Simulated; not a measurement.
# MgSnO3 in I4/mcm, a phase reached by a soft mode: a soft mode frozen in, part 3 of 3

Which phase does MgSnO3 in I4/mcm, a phase reached by a soft mode fall into along its unstable mode, and how much energy does it gain?

DFT PBEsol, scalar-relativistic, plane waves, PAW; PAW set soft_1.

So far. Step 5 (Energy along the mode, all amplitudes (two of the runs …): The lowest of the steps tried is the last one, at 0.6 Å, 162 meV/atom below the parent; the bottom of the well need not coincide with a step. Step 7 (The new phase in its own primitive cell): The largest force component left is 0.55 meV/Å and the pressure is -0.003 GPa, within the tolerances set. The cell now holds 11.42 Å³/atom.

The structure was built from a prototype and need not be the compound's stable phase.

## Step 8: Modes of the new phase

A relaxed structure may still be a saddle point, so its zone-centre modes are computed. The response to a homogeneous field gives the Born charges and the dielectric tensor.

Contents of input.yaml:

```yaml
crystal:
  lattice:
    - [-2.7916304027, 3.9152252156, 2.6116801653]
    - [2.7916304027, -3.9152252156, 2.6116801653]
    - [2.7916304027, 3.9152252156, -2.6116801653]
  atoms:
    - { symbol: Mg, position: [0.7009103615, 0.4509103615, 0.25] }
    - { symbol: Mg, position: [0.2990896385, 0.5490896385, 0.75] }
    - { symbol: Sn, position: [0.0, 0.0, 0.0] }
    - { symbol: Sn, position: [0.5, 0.0, 0.5] }
    - { symbol: O, position: [0.6621441773, 0.0, 0.1621441773] }
    - { symbol: O, position: [0.3378558227, 0.0, 0.8378558227] }
    - { symbol: O, position: [0.6621441773, 0.5, 0.6621441773] }
    - { symbol: O, position: [0.3378558227, 0.5, 0.3378558227] }
    - { symbol: O, position: [0.0851161051, 0.8351161051, 0.25] }
    - { symbol: O, position: [0.9148838949, 0.1648838949, 0.75] }
kpoints:
  mp_grid: { grid: [6, 6, 6] }
hamiltonian:
  xc: pbesol
  pseudopotentials: { kind: paw, paw: { folder: soft_1 }, xc_functional: pbe }
scf:
  occupations: { method: fixed }
output:
  eigenvalues: true
phonons:
  method: dfpt
  dielectric: true
  rigid_motions: translations
```

Command:

```sh
> dft run input.yaml --threads 8 --pin off --max-ram 16384MiB --backend cpu --events-out ev --progress --plain --runs-dir out
```

Numbers of over 12 decimals in the logs are rounded to 6 here.

What it wrote:

```text
[...]
Crystal: 10 atoms, lattice volume = 114.181 Å³
Basis set: ecut = 420 eV, 2253 PW (Γ), exchange–correlation on 80×80×80 points (8 copies of the dense FFT grid, shifted against one another)
Bands: 52, of which v1, the nominal top of the filled ones, is band 42 counted from 1 (41 counted from 0)
Symmetry: 8 space group operations
k-points: 112 of 216 (irreducible under 1 space group operation, time reversal used)
[...]
SCF iter   1: F=—  HF=-19094.772434 eV  |F-HF|=—  |Δ(HF+E_count)|=         —  Δρ=6.96e-2  dr2=4.14e0  ethr=3.10e-3  ⟨swp⟩=4.6  Hψ=21698  notcnv=0  defer=850
[...]
SCF iter  11: F=-19093.898522 eV  HF=-19093.898522 eV  |F-HF|=3.64e-11  |Δ(HF+E_count)|=  3.64e-11  Δρ=2.42e-7  dr2=4.60e-11  ethr=1.00e-12  ⟨swp⟩=15.3  Hψ=41346  notcnv=0
SCF 1 converged in 11 iterations: F = -19093.898522 eV  dr2 = 4.60e-11
[...]
NSCF: frozen V_eff on 5 k-points
[...]
Bands: 43, of which v1, the nominal top of the filled ones, is band 42 counted from 1 (41 counted from 0)
k-points: 45 of 216
[...]
Eigensolver: Dense (45 Hₖ)
SCF iter   1: F=—  HF=-19093.659365 eV  |F-HF|=—  |Δ(HF+E_count)|=         —  Δρ=6.19e-4  dr2=9.84e-5  ethr=1.00e-1
[...]
SCF iter   5: F=-19093.659517 eV  HF=-19093.659517 eV  |F-HF|=2.38e-8  |Δ(HF+E_count)|=  2.11e-10  Δρ=7.84e-6  dr2=5.73e-8  ethr=5.13e-10
SCF 1 converged in 5 iterations: F = -19093.659517 eV  dr2 = 5.73e-8
[...]
SCF converged after 11 iterations
Free energy (F): -19093.898522 eV
[...]
Internal energy: -19093.898522 eV  (E = F + TS)
E sigma→0 (E₀):  -19093.898522 eV
Fermi energy:    9.026879 eV
[...]
--- Band table (eV; the first three rows and the last of 112) ---
  k-point 0: bands = [... 38 lower, 7.6537, 7.8414, 7.9594, 8.9556, 10.4043, 14.9649, 15.4653, 16.1630, ... 6 higher]
  k-point 1: bands = [... 38 lower, 7.6000, 7.7858, 7.8863, 8.7379, 11.0607, 15.0791, 15.4138, 16.0632, ... 6 higher]
  k-point 2: bands = [... 38 lower, 7.4470, 7.4884, 8.0850, 8.4683, 12.2473, 14.5804, 15.4684, 16.4908, ... 6 higher]
  k-point 111: bands = [... 38 lower, 7.5565, 7.8419, 7.9691, 9.0269, 13.2698, 14.6295, 15.0370, 15.3857, ... 6 higher]
[...]
ASR residual: 3.362e-4 → 0.000e0 eV/Å²; symmetrization residual: 5.529e-6 eV/Å²
[...]
ε∞ (high-frequency dielectric tensor):
        4.260416     0.000000     0.000000
        0.000000     4.363308     0.000000
        0.000000     0.000000     4.127548
[...]
Born effective charges Z* (e; rows j = field, columns β = displacement):
    site 0:
         2.25863    0.00000    0.00000
         0.00000    2.10214   -0.00000
         0.00000    0.00000    2.19000
    site 1:
         2.25863    0.00000    0.00000
         0.00000    2.10214   -0.00000
         0.00000    0.00000    2.19000
    site 2:
         4.13277    0.00000    0.00000
         0.00000    4.27541   -0.62185
         0.00000    0.54120    3.98534
    site 3:
         4.13277    0.00000    0.00000
         0.00000    4.27541    0.62185
         0.00000   -0.54120    3.98534
    site 4:
        -2.43212    0.00000    0.59202
         0.00000   -1.79893   -0.00000
         0.57259    0.00000   -2.09870
    site 5:
        -2.43212    0.00000    0.59202
         0.00000   -1.79893    0.00000
         0.57259    0.00000   -2.09870
    site 6:
        -2.43212    0.00000   -0.59202
         0.00000   -1.79893   -0.00000
        -0.57259    0.00000   -2.09870
    site 7:
        -2.43212    0.00000   -0.59202
         0.00000   -1.79893   -0.00000
        -0.57259   -0.00000   -2.09870
    site 8:
        -1.52717    0.00000    0.00000
         0.00000   -2.77970   -0.00000
         0.00000    0.00000   -1.97794
    site 9:
        -1.52717    0.00000    0.00000
         0.00000   -2.77970   -0.00000
         0.00000    0.00000   -1.97794
  Z* charge neutrality: 5.251e-2 e pre-enforcement
[...]
optical modes at Γ without the LO–TO term, one row a degenerate level:
      ω (cm⁻¹)  modes    IR ((D/Å)²/amu)
        -41.42      1             0.0000
         87.22      1            11.4294
        171.22      1             6.6237
        206.36      1             0.0000
        210.40      1             0.0011
        233.26      1             0.7273
        249.34      1             0.0000
[...]
optical modes at Γ + LO–TO along q̂ = [1.0000, 0.0000, 0.0000]:
      ω (cm⁻¹)  modes    IR ((D/Å)²/amu)
[...]
optical modes at Γ + LO–TO along q̂ = [0.0000, 1.0000, 0.0000]:
      ω (cm⁻¹)  modes    IR ((D/Å)²/amu)
[...]
optical modes at Γ + LO–TO along q̂ = [0.0000, 0.0000, 1.0000]:
      ω (cm⁻¹)  modes    IR ((D/Å)²/amu)
[...]
382.01      1             0.0000
        386.65      1             2.0537
        415.89      1             0.0000
        457.38      1             0.0000
        483.02      1             0.0000
        496.30      1             6.1198
        528.38      1             0.0000
        530.42      1             0.0000
        578.10      1            17.1228
        646.22      1            26.1301
        716.55      1             0.0000
        771.83      1            34.6181
```

Elapsed: 14 min, on 8 threads of Arm Neoverse V2, shared host; peak memory 3 GiB.

This step gave:

| Quantity | Value |
| --- | --- |
| sum-rule residual before enforcement | 3.36e-4 eV/Å² |
| miss of the charge sum rule | 0.05251 e |
| estimated error of the dielectric tensor | 0.02138 |
| estimated error of the Born charges | 0.04012 e |
| point group | mmm |
| highest optical mode at the zone centre (no LO-TO term) | 716.5 cm⁻¹ |
| lowest optical zone-centre mode | -41.42 cm⁻¹ |
| mean high-frequency dielectric constant | 4.250 |
| largest Born charge (third of the trace) | 4.131 e |
| top of the zone-centre spectrum with the field | 771.8 cm⁻¹ |

Without the LO-TO term. Patterns of degenerate modes are one choice out of their space. Modes at Γ, with each element's share of the kinetic energy (negative means imaginary):

| mode | frequency (cm⁻¹) | symmetry | Mg % | Sn % | O % |
| --- | --- | --- | --- | --- | --- |
| 1 | -41.4 | B1g | 0 | 0 | 100 |
| 2 | 0.0 | acoustic | 13 | 62 | 25 |
| 3 | 0.0 | acoustic | 13 | 62 | 25 |
| 4 | 0.0 | acoustic | 13 | 62 | 25 |
| 5 | 87.2 | B3u | 34 | 0 | 66 |
| 6 | 171.2 | B2u | 11 | 72 | 17 |
| 7 | 206.4 | B2g | 85 | 0 | 15 |
| 8 | 210.4 | B1u | 1 | 98 | 1 |
| 9 | 233.3 | B3u | 42 | 27 | 31 |
| 10 | 249.3 | Au | 0 | 75 | 25 |
| 11 | 262.5 | B3g | 98 | 0 | 2 |
| 12 | 277.3 | B3u | 11 | 4 | 85 |
| 13 | 290.5 | B1u | 38 | 32 | 29 |
| 14 | 296.7 | B2u | 74 | 4 | 22 |
| 15 | 309.5 | Ag | 79 | 0 | 21 |
| 16 | 333.4 | B2g | 15 | 0 | 85 |
| 17 | 348.3 | B1u | 30 | 0 | 70 |
| 18 | 351.1 | Au | 0 | 25 | 75 |
| 19 | 357.0 | B2u | 3 | 60 | 37 |
| 20 | 382.0 | B3g | 0 | 0 | 100 |
| 21 | 415.9 | B3g | 2 | 0 | 98 |
| 22 | 457.4 | Ag | 16 | 0 | 84 |
| 23 | 474.0 | B1u | 17 | 2 | 81 |
| 24 | 483.0 | B2g | 0 | 0 | 100 |
| 25 | 496.3 | B2u | 0 | 2 | 98 |
| 26 | 528.4 | Ag | 5 | 0 | 95 |
| 27 | 530.4 | B1g | 0 | 0 | 100 |
| 28 | 646.2 | B3u | 0 | 7 | 93 |
| 29 | 701.8 | B1u | 0 | 5 | 95 |
| 30 | 716.5 | B3g | 0 | 0 | 100 |

Displacements in mode 1 (-41.4 cm⁻¹), the largest set to 1:
```
Mg1  0.00  0.00  0.00
Mg2  0.00  0.00  0.00
Sn3  0.00  0.00  0.00
Sn4  0.00  0.00  0.00
O5  -1.00  0.00 -0.98
O6   1.00  0.00  0.98
O7  -1.00  0.00  0.98
O8   1.00  0.00 -0.98
O9   0.00  0.00  0.00
O10  0.00  0.00  0.00
```

Displacements in mode 30 (716.5 cm⁻¹), the largest set to 1:
```
Mg1  0.00  0.01  0.00
Mg2  0.00 -0.01  0.00
Sn3  0.00  0.00  0.00
Sn4  0.00  0.00  0.00
O5   1.00  0.00 -0.81
O6  -1.00  0.00  0.81
O7  -1.00  0.00 -0.81
O8   1.00  0.00  0.81
O9   0.00  0.56  0.00
O10  0.00 -0.56  0.00
```

Optical modes at the zone centre, without and with the macroscopic field of the longitudinal modes; each column is sorted by frequency, so a row need not hold one and the same mode. Modes with and without the field, by row:

| rank among optical modes | no field (cm⁻¹) | q along (1, 0, 0) (cm⁻¹) | q along (0, 1, 0) (cm⁻¹) | q along (0, 0, 1) (cm⁻¹) |
| --- | --- | --- | --- | --- |
| 1 | -41.4 | -41.4 | -41.4 | -41.4 |
| 2 | 87.2 | 153.9 | 87.2 | 87.2 |
| 3 | 171.2 | 171.2 | 190.3 | 171.2 |
| 4 | 206.4 | 206.4 | 206.4 | 206.4 |
| 5 | 210.4 | 210.4 | 210.4 | 210.4 |
| 6 | 233.3 | 234.8 | 233.3 | 233.3 |
| 7 | 249.3 | 249.3 | 249.3 | 249.3 |
| 8 | 262.5 | 262.5 | 262.5 | 262.5 |
| 9 | 277.3 | 290.5 | 277.3 | 277.3 |
| 10 | 290.5 | 296.7 | 290.5 | 296.2 |
| 11 | 296.7 | 309.5 | 309.5 | 296.7 |
| 12 | 309.5 | 333.4 | 331.3 | 309.5 |
| 13 | 333.4 | 348.3 | 333.4 | 333.4 |
| 14 | 348.3 | 351.1 | 348.3 | 351.1 |
| 15 | 351.1 | 357 | 351.1 | 357 |
| 16 | 357 | 382 | 382 | 382 |
| 17 | 382 | 401.2 | 415.9 | 386.6 |
| 18 | 415.9 | 415.9 | 457.4 | 415.9 |
| 19 | 457.4 | 457.4 | 465.2 | 457.4 |
| 20 | 474 | 474 | 474 | 483 |
| 21 | 483 | 483 | 483 | 496.3 |
| 22 | 496.3 | 496.3 | 528.4 | 528.4 |
| 23 | 528.4 | 528.4 | 530.4 | 530.4 |
| 24 | 530.4 | 530.4 | 609.1 | 578.1 |
| 25 | 646.2 | 701.8 | 646.2 | 646.2 |
| 26 | 701.8 | 716.5 | 701.8 | 716.5 |
| 27 | 716.5 | 759.1 | 716.5 | 771.8 |

Born charge (rows field, columns displacement) (e), principal values of the symmetric part by kind of site:

| atom | atoms with these values | low | middle | high | mean |
| --- | --- | --- | --- | --- | --- |
| Mg1 | 2 | 2.10 | 2.19 | 2.26 | 2.18 |
| Sn3 | 2 | 3.98 | 4.13 | 4.28 | 4.13 |
| O5 | 4 | -2.87 | -1.80 | -1.66 | -2.11 |
| O9 | 2 | -2.78 | -1.98 | -1.53 | -2.09 |

In full for Mg1:

```
2.26 0.00 0.00
0.00 2.10 0.00
0.00 0.00 2.19
```

High-frequency dielectric tensor:

```
4.26 0.00 0.00
0.00 4.36 0.00
0.00 0.00 4.13
```

Transverse modes; imaginary modes are left out. Infrared lines, with heights relative to the strongest:

| position (cm⁻¹) | label | relative intensity |
| --- | --- | --- |
| 87 | B3u | 44 |
| 171 | B2u | 25 |
| 206 | B2g | 0.0 |
| 210 | B1u | 0.0 |
| 233 | B3u | 2.8 |
| 249 | Au | 0.0 |
| 262 | B3g | 0.0 |
| 277 | B3u | 80 |
| 290 | B1u | 11 |
| 297 | B2u | 100 |
| 310 | Ag | 0.0 |
| 333 | B2g | 0.0 |
| 348 | B1u | 57 |
| 351 | Au | 0.0 |
| 357 | B2u | 68 |
| 382 | B3g | 0.0 |
| 416 | B3g | 0.0 |
| 457 | Ag | 0.0 |
| 474 | B1u | 91 |
| 483 | B2g | 0.0 |
| 496 | B2u | 23 |
| 528 | Ag | 0.0 |
| 530 | B1g | 0.0 |
| 646 | B3u | 100 |
| 702 | B1u | 47 |
| 717 | B3g | 0.0 |

Before it was imposed, the acoustic sum rule was missed by 3.4e-4 eV/Å² and the charge sum rule by 0.053 e. The charge miss is large and points to the mesh or the basis. The lowest optical mode is imaginary, 41.4i cm⁻¹, so the energy falls along it.

## Step 9: The phases reached

The phases reached along the modes that were followed are set side by side.

Energies are those of the first relaxation, on the mesh of the frozen mode; space group, volume and gap are those of the last relaxation. Phases, by row:

| mode frozen in | space group | energy from parent (meV/atom) | volume (Å³/atom) | gap on mesh (eV) | lowest zone-centre optical mode (cm⁻¹) | largest shift (Å) |
| --- | --- | --- | --- | --- | --- | --- |
| parent | I4/mcm | 0 | 11.84 | 1.61 | – | – |
| q = (0, 0, 0), 288i cm⁻¹ | R-3c | -238.1 | 11.51 | 2.208 | -211.1 | 0.726 |
| q = (0, 0, 0), 288i cm⁻¹ | Imma | -222.5 | 11.42 | 1.377 | -41.4 | 0.688 |

## Step 10: What came out

```yaml
unstable_mode_of_the_parent: q = (0, 0, 0), 288i cm⁻¹
depth_at_the_lowest_point_sampled: 162 meV/atom
largest_atomic_shift_at_that_point: 0.6 Å
space_group_reached_within_0p01_a: Imma
energy_gained_over_the_parent_first_relaxation_on_the_mesh_of_the_frozen_mode: 223 meV/atom
volume_per_atom_phase_reached: 11.4 Å³
gap_on_the_k_mesh_phase_reached: 1.38 eV
lowest_optical_zone_centre_mode_phase_reached: -41.4 cm⁻¹
highest_optical_mode_at_the_zone_centre_no_lo_to_term_phase_reached: 717 cm⁻¹
```

Along this mode the structure falls into Imma, 223 meV/atom below the parent. At the parent's cell the well is 162.3 meV/atom deep on the steps tried, with its lowest point at a shift of 0.6 Å. That is the last step tried, so the steps alone don't bracket the bottom of the well. Relaxing atoms and cell changes the gain by +60.22 meV/atom against the lowest step (energies at zero smearing). The new phase still has an imaginary mode at the zone centre of its cell, so it is a saddle point on the way to a lower structure. Of the 2 patterns followed to their end from this parent, this one ends 15.6 meV/atom above the lowest, R-3c. Each path keeps the symmetry of its pattern, so a lower phase may lie along a pattern not tried. With the field response the log warns that the k mesh is coarse for the force constants too, so the frequencies may not be converged. Spin-orbit coupling is left out, which can matter for the heavy elements here. The PAW files were made for PBE and serve the other functionals too. The starting cell was built on a prototype and not taken from a measurement, so the phase need not exist.

[Logs are printed without paths, hosts, clocks, repeated set-up lines and the standing remarks that a program may print on its own settings, such as how far it seeks lower states.]

[Hosts, paths, dates, database ids (printed as entryN), source tags and the programs' standing remarks are cut or masked in the printed files.]
